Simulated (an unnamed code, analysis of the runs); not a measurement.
# A homologous series of junctions, from (CF2)2 chain with isocyanide ends, between Au (111) faces with adatoms, part 3 of 4

Aim: the decay constant of the conductance with molecular length.

unnamed code; DFT PBE, plane waves, PAW; relaxation of a junction, electrodes held but for their tips (the session's first sound run).

So far, conductance of the junction (G₀): step 3 (transmission, 84 atoms, molecule perfluoroalkane C2 …) 0.00395.

## 5. Relaxation of the scattering region, 90 atoms, molecule perfluoroalkane C4, isocyanide ends, units 4

This step: DFT PBE, plane waves, PAW; relaxation of a junction, electrodes held but for their tips (unnamed code).

System of this step: (CF2)4 chain with isocyanide ends, between Au (111) faces with adatoms. The cell holds 90 atoms: 74 Au, 6 C, 2 N and 8 F. Cell: a = 8.825 Å, b = 8.825 Å, c = 33.482 Å, α = 90.0°, β = 90.0°, γ = 60.0°. Electrodes: Au (111) 3x3 face with an adatom; the apex atoms were set 12.202 Å apart; the free molecule is [C-]#[N+]C(F)(F)C(F)(F)C(F)(F)C(F)(F)[N+]#[C-]. Regions: lower lead, 37 atoms (37 Au); bridge, 16 atoms (6 C, 2 N and 8 F); upper lead, 37 atoms (37 Au). The structure is stacked along c, and the current runs across the ab planes.

The bridge and the electrodes' tips relax, while 72 atoms stay at the lead's spacing, so that the ends still repeat as a lead.

Contents of input.yaml:

```yaml
crystal:
  lattice:
    - [8.8246926292, 0.0, 0.0]
    - [4.4123463146, 7.6424079975, 0.0]
    - [0.0, 0.0, 33.4815402103]
  atoms:
    - { symbol: Au, position: [0.722222222, 0.722222222, 0.0] }
    - { symbol: Au, position: [0.722222222, 0.055555556, 0.0] }
    - { symbol: Au, position: [0.722222222, 0.388888889, 0.0] }
    - { symbol: Au, position: [0.055555556, 0.722222222, 0.0] }
    - { symbol: Au, position: [0.055555556, 0.055555556, 0.0] }
    - { symbol: Au, position: [0.055555556, 0.388888889, 0.0] }
    - { symbol: Au, position: [0.388888889, 0.722222222, 0.0] }
    - { symbol: Au, position: [0.388888889, 0.055555556, 0.0] }
    - { symbol: Au, position: [0.388888889, 0.388888889, 0.0] }
    - { symbol: Au, position: [0.833333333, 0.833333333, 0.071734368] }
    - { symbol: Au, position: [0.833333333, 0.166666667, 0.071734368] }
    - { symbol: Au, position: [0.833333333, 0.5, 0.071734368] }
    - { symbol: Au, position: [0.166666667, 0.833333333, 0.071734368] }
    - { symbol: Au, position: [0.166666667, 0.166666667, 0.071734368] }
    - { symbol: Au, position: [0.166666667, 0.5, 0.071734368] }
    - { symbol: Au, position: [0.5, 0.833333333, 0.071734368] }
    - { symbol: Au, position: [0.5, 0.166666667, 0.071734368] }
    - { symbol: Au, position: [0.5, 0.5, 0.071734368] }
    - { symbol: Au, position: [0.944444444, 0.944444444, 0.143468736] }
    - { symbol: Au, position: [0.944444444, 0.277777778, 0.143468736] }
    - { symbol: Au, position: [0.944444444, 0.611111111, 0.143468736] }
    - { symbol: Au, position: [0.277777778, 0.944444444, 0.143468736] }
    - { symbol: Au, position: [0.277777778, 0.277777778, 0.143468736] }
    - { symbol: Au, position: [0.277777778, 0.611111111, 0.143468736] }
    - { symbol: Au, position: [0.611111111, 0.944444444, 0.143468736] }
    - { symbol: Au, position: [0.611111111, 0.277777778, 0.143468736] }
    - { symbol: Au, position: [0.611111111, 0.611111111, 0.143468736] }
    - { symbol: Au, position: [0.055555556, 0.055555556, 0.215203103] }
    - { symbol: Au, position: [0.055555556, 0.388888889, 0.215203103] }
    - { symbol: Au, position: [0.055555556, 0.722222222, 0.215203103] }
    - { symbol: Au, position: [0.388888889, 0.055555556, 0.215203103] }
    - { symbol: Au, position: [0.388888889, 0.388888889, 0.215203103] }
    - { symbol: Au, position: [0.388888889, 0.722222222, 0.215203103] }
    - { symbol: Au, position: [0.722222222, 0.055555556, 0.215203103] }
    - { symbol: Au, position: [0.722222222, 0.388888889, 0.215203103] }
    - { symbol: Au, position: [0.722222222, 0.722222222, 0.215203103] }
    - { symbol: Au, position: [0.5, 0.5, 0.281916065] }
    - { symbol: C, position: [0.44714874, 0.49999996, 0.341084147] }
    - { symbol: "N", position: [0.416679255, 0.499999936, 0.375195367] }
    - { symbol: C, position: [0.37841901, 0.499999941, 0.416827453] }
    - { symbol: F, position: [0.219873947, 0.642305487, 0.424976094] }
    - { symbol: F, position: [0.362179579, 0.357694345, 0.424976099] }
    - { symbol: C, position: [0.520647758, 0.500000007, 0.442278164] }
    - { symbol: F, position: [0.536267894, 0.642260903, 0.433392139] }
    - { symbol: F, position: [0.678528906, 0.357739399, 0.433392114] }
    - { symbol: C, position: [0.479349265, 0.499999959, 0.485987369] }
    - { symbol: F, position: [0.463728918, 0.357739231, 0.494873419] }
    - { symbol: F, position: [0.321468232, 0.642260718, 0.494873422] }
    - { symbol: C, position: [0.621578282, 0.49999992, 0.511438017] }
    - { symbol: F, position: [0.63781786, 0.642305401, 0.503289302] }
    - { symbol: F, position: [0.780123231, 0.357694286, 0.503289339] }
    - { symbol: "N", position: [0.583318507, 0.499999979, 0.553070122] }
    - { symbol: C, position: [0.552849839, 0.499999987, 0.587181396] }
    - { symbol: Au, position: [0.5, 0.5, 0.646349567] }
    - { symbol: Au, position: [0.277777778, 0.277777778, 0.713062529] }
    - { symbol: Au, position: [0.277777778, 0.611111111, 0.713062529] }
    - { symbol: Au, position: [0.277777778, 0.944444444, 0.713062529] }
    - { symbol: Au, position: [0.611111111, 0.277777778, 0.713062529] }
    - { symbol: Au, position: [0.611111111, 0.611111111, 0.713062529] }
    - { symbol: Au, position: [0.611111111, 0.944444444, 0.713062529] }
    - { symbol: Au, position: [0.944444444, 0.277777778, 0.713062529] }
    - { symbol: Au, position: [0.944444444, 0.611111111, 0.713062529] }
    - { symbol: Au, position: [0.944444444, 0.944444444, 0.713062529] }
    - { symbol: Au, position: [0.388888889, 0.388888889, 0.784796897] }
    - { symbol: Au, position: [0.388888889, 0.722222222, 0.784796897] }
    - { symbol: Au, position: [0.388888889, 0.055555556, 0.784796897] }
    - { symbol: Au, position: [0.722222222, 0.388888889, 0.784796897] }
    - { symbol: Au, position: [0.722222222, 0.722222222, 0.784796897] }
    - { symbol: Au, position: [0.722222222, 0.055555556, 0.784796897] }
    - { symbol: Au, position: [0.055555556, 0.388888889, 0.784796897] }
    - { symbol: Au, position: [0.055555556, 0.722222222, 0.784796897] }
    - { symbol: Au, position: [0.055555556, 0.055555556, 0.784796897] }
    - { symbol: Au, position: [0.5, 0.5, 0.856531264] }
    - { symbol: Au, position: [0.5, 0.833333333, 0.856531264] }
    - { symbol: Au, position: [0.5, 0.166666667, 0.856531264] }
    - { symbol: Au, position: [0.833333333, 0.5, 0.856531264] }
    - { symbol: Au, position: [0.833333333, 0.833333333, 0.856531264] }
    - { symbol: Au, position: [0.833333333, 0.166666667, 0.856531264] }
    - { symbol: Au, position: [0.166666667, 0.5, 0.856531264] }
    - { symbol: Au, position: [0.166666667, 0.833333333, 0.856531264] }
    - { symbol: Au, position: [0.166666667, 0.166666667, 0.856531264] }
    - { symbol: Au, position: [0.611111111, 0.611111111, 0.928265632] }
    - { symbol: Au, position: [0.611111111, 0.944444444, 0.928265632] }
    - { symbol: Au, position: [0.611111111, 0.277777778, 0.928265632] }
    - { symbol: Au, position: [0.944444444, 0.611111111, 0.928265632] }
    - { symbol: Au, position: [0.944444444, 0.944444444, 0.928265632] }
    - { symbol: Au, position: [0.944444444, 0.277777778, 0.928265632] }
    - { symbol: Au, position: [0.277777778, 0.611111111, 0.928265632] }
    - { symbol: Au, position: [0.277777778, 0.944444444, 0.928265632] }
    - { symbol: Au, position: [0.277777778, 0.277777778, 0.928265632] }
kpoints:
  mp_grid: { grid: [2, 2, 1] }
scf:
  occupations: { method: fermi_dirac, width: 0.1 }
hamiltonian:
  xc: pbe
relax:
  constraints:
    - { sites: [0, 1, 2, 3, 4, 5, 6, 7, 8, 9, 10, 11, 12, 13, 14, 15, 16, 17, 18, 19, 20, 21, 22, 23, 24, 25, 26, 27, 28, 29, 30, 31, 32, 33, 34, 35, 54, 55, 56, 57, 58, 59, 60, 61, 62, 63, 64, 65, 66, 67, 68, 69, 70, 71, 72, 73, 74, 75, 76, 77, 78, 79, 80, 81, 82, 83, 84, 85, 86, 87, 88, 89] }
  f_tol: 0.05
  max_steps: 35
```

Command:

```console
> dft run input.yaml --threads 16 --pin off --max-ram 61440MiB --backend cuda --events-out ev --progress --plain --runs-dir out --max-vram 78GiB
```

Numbers of over 12 decimals in the logs are rounded to 6 here.

Log:

```text
[...]
SCF 1 converged in 8 iterations: F = -981773.065762 eV  dr2 = 4.89e-6
[...]
SCF 2 converged in 7 iterations: F = -981773.516939 eV  dr2 = 1.61e-6
[...]
SCF 3 converged in 6 iterations: F = -981773.613272 eV  dr2 = 1.78e-6
[...]
SCF 4 converged in 6 iterations: F = -981773.625374 eV  dr2 = 5.16e-7
[...]
SCF 5 converged in 7 iterations: F = -981773.629354 eV  dr2 = 4.89e-8
[...]
- { symbol: F, position: [0.632868, 0.643867, 0.510094] }
    - { symbol: F, position: [0.776771, 0.356066, 0.510069] }
    - { symbol: N, position: [0.567055, 0.499924, 0.556174] }
    - { symbol: C, position: [0.530292, 0.499893, 0.590223] }
    - { symbol: Au, position: [0.498759, 0.500298, 0.647395] }
    - { symbol: Au, position: [0.277777778, 0.277778, 0.713063] }
[...]
- { symbol: Au, position: [0.944444, 0.277778, 0.928266] }
    - { symbol: Au, position: [0.277778, 0.611111111, 0.928266] }
    - { symbol: Au, position: [0.277778, 0.944444, 0.928266] }
    - { symbol: Au, position: [0.277777778, 0.277778, 0.928266] }
[key lines of the parts left out:]
SCF converged after 4 iterations
```

Elapsed: 25 s, on 1 × NVIDIA GB200 with 16 threads of Arm Neoverse V2, shared host; peak memory 1.9 GiB.

The steps of the relaxation:

| step | energy less that of the first step (eV) | largest force component (eV/Å) |
| --- | --- | --- |
| 1 | 0.0000 | 2.0308 |
| 2 | -0.4512 | 1.0173 |
| 3 | -0.5475 | 0.3125 |
| 4 | -0.5596 | 0.0966 |
| 5 | -0.5636 | 0.0521 |
| 6 | -0.5645 | 0.0623 |
| 7 | -0.5647 | 0.0662 |
| 8 | -0.5648 | 0.0613 |
| 9 | -0.5649 | 0.0064 |
| 10 | -0.5649 | 0.0067 |

The atoms that moved most (Å):

| atom | dx | dy | dz | length |
| --- | --- | --- | --- | --- |
| F50 | -0.037 | 0.012 | 0.228 | 0.231 |
| F42 | 0.037 | -0.012 | -0.228 | 0.231 |
| F51 | -0.037 | -0.012 | 0.227 | 0.230 |
| F41 | 0.037 | 0.012 | -0.227 | 0.230 |
| C38 | 0.200 | 0.001 | -0.102 | 0.224 |
| C53 | -0.200 | -0.001 | 0.102 | 0.224 |
| N39 | 0.144 | 0.001 | -0.104 | 0.177 |
| N52 | -0.144 | -0.001 | 0.104 | 0.177 |

The largest force component on a free atom ends at 0.007 eV/Å, under the limit of 0.05. The apex atoms end 12.27 Å apart, and their nearest bridge atoms lie at 1.93 Å (Au–C) and 1.93 Å (Au–C).

## 6. Transmission between the leads, 90 atoms, molecule perfluoroalkane C4, isocyanide ends, units 4

This step: DFT PBE, plane waves, PAW; transmission of a junction between electrodes (unnamed code).

The transmission is computed for this geometry in the same way.

Contents of input.yaml:

```yaml
crystal:
  lattice:
    - [8.8246926292, 0.0, 0.0]
    - [4.4123463146, 7.6424079975, 0.0]
    - [0.0, 0.0, 33.4815402103]
  atoms:
    - { symbol: Au, position: [0.722222222, 0.722222222, -1.2e-08] }
    - { symbol: Au, position: [0.722222222, 0.055555556, -1.2e-08] }
    - { symbol: Au, position: [0.722222222, 0.388888889, -1.2e-08] }
    - { symbol: Au, position: [0.055555556, 0.722222222, -1.2e-08] }
    - { symbol: Au, position: [0.055555556, 0.055555556, -1.2e-08] }
    - { symbol: Au, position: [0.055555556, 0.388888889, -1.2e-08] }
    - { symbol: Au, position: [0.388888889, 0.722222222, -1.2e-08] }
    - { symbol: Au, position: [0.388888889, 0.055555556, -1.2e-08] }
    - { symbol: Au, position: [0.388888889, 0.388888889, -1.2e-08] }
    - { symbol: Au, position: [0.833333333, 0.833333333, 0.071734356] }
    - { symbol: Au, position: [0.833333333, 0.166666667, 0.071734356] }
    - { symbol: Au, position: [0.833333333, 0.5, 0.071734356] }
    - { symbol: Au, position: [0.166666667, 0.833333333, 0.071734356] }
    - { symbol: Au, position: [0.166666667, 0.166666667, 0.071734356] }
    - { symbol: Au, position: [0.166666667, 0.5, 0.071734356] }
    - { symbol: Au, position: [0.5, 0.833333333, 0.071734356] }
    - { symbol: Au, position: [0.5, 0.166666667, 0.071734356] }
    - { symbol: Au, position: [0.5, 0.5, 0.071734356] }
    - { symbol: Au, position: [0.944444444, 0.944444444, 0.1434687235] }
    - { symbol: Au, position: [0.944444444, 0.277777778, 0.1434687235] }
    - { symbol: Au, position: [0.944444444, 0.611111111, 0.1434687235] }
    - { symbol: Au, position: [0.277777778, 0.944444444, 0.1434687235] }
    - { symbol: Au, position: [0.277777778, 0.277777778, 0.1434687235] }
    - { symbol: Au, position: [0.277777778, 0.611111111, 0.1434687235] }
    - { symbol: Au, position: [0.611111111, 0.944444444, 0.1434687235] }
    - { symbol: Au, position: [0.611111111, 0.277777778, 0.1434687235] }
    - { symbol: Au, position: [0.611111111, 0.611111111, 0.1434687235] }
    - { symbol: Au, position: [0.055555556, 0.055555556, 0.215203091] }
    - { symbol: Au, position: [0.055555556, 0.388888889, 0.215203091] }
    - { symbol: Au, position: [0.055555556, 0.722222222, 0.215203091] }
    - { symbol: Au, position: [0.388888889, 0.055555556, 0.215203091] }
    - { symbol: Au, position: [0.388888889, 0.388888889, 0.215203091] }
    - { symbol: Au, position: [0.388888889, 0.722222222, 0.215203091] }
    - { symbol: Au, position: [0.722222222, 0.055555556, 0.215203091] }
    - { symbol: Au, position: [0.722222222, 0.388888889, 0.215203091] }
    - { symbol: Au, position: [0.722222222, 0.722222222, 0.215203091] }
    - { symbol: Au, position: [0.5012409834, 0.4997017074, 0.2808708185] }
    - { symbol: C, position: [0.4697084038, 0.5001074335, 0.338042564] }
    - { symbol: "N", position: [0.432945372, 0.5000763108, 0.3720911136] }
    - { symbol: C, position: [0.3816336667, 0.5000348654, 0.4116380167] }
    - { symbol: F, position: [0.2232293784, 0.6439337069, 0.4181968767] }
    - { symbol: F, position: [0.3671321475, 0.3561326198, 0.4181717151] }
    - { symbol: C, position: [0.5213046863, 0.5000012718, 0.4413010144] }
    - { symbol: F, position: [0.5325476603, 0.6444454659, 0.4331202148] }
    - { symbol: F, position: [0.6769552135, 0.35552173, 0.4331156083] }
    - { symbol: C, position: [0.4786953137, 0.4999987282, 0.4869645935] }
    - { symbol: F, position: [0.4674523397, 0.3555545341, 0.4951453931] }
    - { symbol: F, position: [0.3230447865, 0.64447827, 0.4951499996] }
    - { symbol: C, position: [0.6183663333, 0.4999651346, 0.5166275912] }
    - { symbol: F, position: [0.6328678525, 0.6438673802, 0.5100938928] }
    - { symbol: F, position: [0.7767706216, 0.3560662931, 0.5100687313] }
    - { symbol: "N", position: [0.567054628, 0.4999236892, 0.5561744943] }
    - { symbol: C, position: [0.5302915962, 0.4998925665, 0.5902230439] }
    - { symbol: Au, position: [0.4987590166, 0.5002982926, 0.6473947894] }
    - { symbol: Au, position: [0.277777778, 0.277777778, 0.713062517] }
    - { symbol: Au, position: [0.277777778, 0.611111111, 0.713062517] }
    - { symbol: Au, position: [0.277777778, 0.944444444, 0.713062517] }
    - { symbol: Au, position: [0.611111111, 0.277777778, 0.713062517] }
    - { symbol: Au, position: [0.611111111, 0.611111111, 0.713062517] }
    - { symbol: Au, position: [0.611111111, 0.944444444, 0.713062517] }
    - { symbol: Au, position: [0.944444444, 0.277777778, 0.713062517] }
    - { symbol: Au, position: [0.944444444, 0.611111111, 0.713062517] }
    - { symbol: Au, position: [0.944444444, 0.944444444, 0.713062517] }
    - { symbol: Au, position: [0.388888889, 0.388888889, 0.7847968845] }
    - { symbol: Au, position: [0.388888889, 0.722222222, 0.7847968845] }
    - { symbol: Au, position: [0.388888889, 0.055555556, 0.7847968845] }
    - { symbol: Au, position: [0.722222222, 0.388888889, 0.7847968845] }
    - { symbol: Au, position: [0.722222222, 0.722222222, 0.7847968845] }
    - { symbol: Au, position: [0.722222222, 0.055555556, 0.7847968845] }
    - { symbol: Au, position: [0.055555556, 0.388888889, 0.7847968845] }
    - { symbol: Au, position: [0.055555556, 0.722222222, 0.7847968845] }
    - { symbol: Au, position: [0.055555556, 0.055555556, 0.7847968845] }
    - { symbol: Au, position: [0.5, 0.5, 0.856531252] }
    - { symbol: Au, position: [0.5, 0.833333333, 0.856531252] }
    - { symbol: Au, position: [0.5, 0.166666667, 0.856531252] }
    - { symbol: Au, position: [0.833333333, 0.5, 0.856531252] }
    - { symbol: Au, position: [0.833333333, 0.833333333, 0.856531252] }
    - { symbol: Au, position: [0.833333333, 0.166666667, 0.856531252] }
    - { symbol: Au, position: [0.166666667, 0.5, 0.856531252] }
    - { symbol: Au, position: [0.166666667, 0.833333333, 0.856531252] }
    - { symbol: Au, position: [0.166666667, 0.166666667, 0.856531252] }
    - { symbol: Au, position: [0.611111111, 0.611111111, 0.92826562] }
    - { symbol: Au, position: [0.611111111, 0.944444444, 0.92826562] }
    - { symbol: Au, position: [0.611111111, 0.277777778, 0.92826562] }
    - { symbol: Au, position: [0.944444444, 0.611111111, 0.92826562] }
    - { symbol: Au, position: [0.944444444, 0.944444444, 0.92826562] }
    - { symbol: Au, position: [0.944444444, 0.277777778, 0.92826562] }
    - { symbol: Au, position: [0.277777778, 0.611111111, 0.92826562] }
    - { symbol: Au, position: [0.277777778, 0.944444444, 0.92826562] }
    - { symbol: Au, position: [0.277777778, 0.277777778, 0.92826562] }
kpoints:
  mp_grid: { grid: [4, 4, 1] }
scf:
  occupations: { method: fermi_dirac, width: 0.1 }
hamiltonian:
  xc: pbe
output:
  transmission: { leads: [[81, 0]], e_range: [-0.7, 0.7], de: 0.035, kmesh: [4, 4] }
  dos: { projected: true, e_range: [-5, 4] }
  write_potential: true
  write_density: true
  volumetric_format: npy
```

Log:

```text
[...]
Crystal: 90 atoms, lattice volume = 2258.059 Å³
Basis set: ecut = 420 eV, 44157 PW (Γ)
Bands: 898, of which v1, the nominal top of the filled ones, is band 748 counted from 1 (747 counted from 0)
Symmetry: 2 space group operations
[...]
k-points: 10 of 16
[...]
transmission: 477 of 530 steps passed
[...]
SCF converged after 9 iterations
[...]
--- Transmission ---
  basis      : 595 plane waves across, 53 finite elements along
  points     : 10, standing for a mesh of 4 x 4
  on the GPU : 10 of these points
[...]
filled         : 0.6 meV under the level at which it is neutral
    channels       : 7.687500e0 a spin
[...]
junction   : crystal 0 to crystal 0, -0.50 to 30.58 Å
    transmission   : 1.128796e-3 a spin
[...]
resistance     : 7.5439e0 Ω µm² beyond half of each lead's own
```

Elapsed: 4.2 min, on 1 × NVIDIA GB200 with 16 threads; peak memory 19 GiB.

Table of transmission, one spin by energy, zero at the Fermi level:

| energy (eV) | transmission, one spin |
| --- | --- |
| -0.700 | 1.2e-4 |
| -0.665 | 1.3e-4 |
| -0.595 | 1.5e-4 |
| -0.560 | 1.7e-4 |
| -0.490 | 2.0e-4 |
| -0.455 | 2.2e-4 |
| -0.420 | 2.5e-4 |
| -0.350 | 3.1e-4 |
| -0.315 | 3.5e-4 |
| -0.280 | 3.9e-4 |
| -0.210 | 5.0e-4 |
| -0.175 | 5.7e-4 |
| -0.105 | 7.4e-4 |
| -0.070 | 8.5e-4 |
| -0.035 | 9.8e-4 |
| 0.000 | 0.00113 |
| 0.035 | 0.00131 |
| 0.070 | 0.00152 |
| 0.105 | 0.00177 |
| 0.175 | 0.00244 |
| 0.210 | 0.00291 |
| 0.280 | 0.00432 |
| 0.315 | 0.00459 |
| 0.350 | 0.00522 |
| 0.420 | 0.00751 |
| 0.455 | 0.00915 |
| 0.490 | 0.0112 |
| 0.560 | 0.0172 |
| 0.595 | 0.0214 |
| 0.665 | 0.0341 |
| 0.700 | 0.0435 |

The conductance is 0.00115 G₀. The conductance is 0.29 times that of the last run that gave one. The lead's Hamiltonian steps by 20.7 meV, which the program lets pass, though it counts in the error estimate. The largest term of the program's error estimate is 223 %, from band edges of the leads and from resonances.

## 7. Landauer integrals, 90 atoms

This step: Landauer integrals over the computed T(E), interpolated linearly between its energies (analysis of the runs above).

The thermopower is -31.0 μV/K. The Lorenz ratio is 1.03, where the Wiedemann-Franz law gives 1. These values rest on a semilocal level alignment and on the mesh across the current. Moving the level by up to 0.1 eV either way gives -34 to -29 μV/K.

(Part 3 of 4 ends here.)

[Logs are printed without paths, hosts, clocks, repeated set-up lines and the standing remarks that a program may print on its own settings, such as how far it seeks lower states.]

[Hosts, paths, dates, database ids (printed as entryN), source tags and the programs' standing remarks are cut or masked in the printed files.]
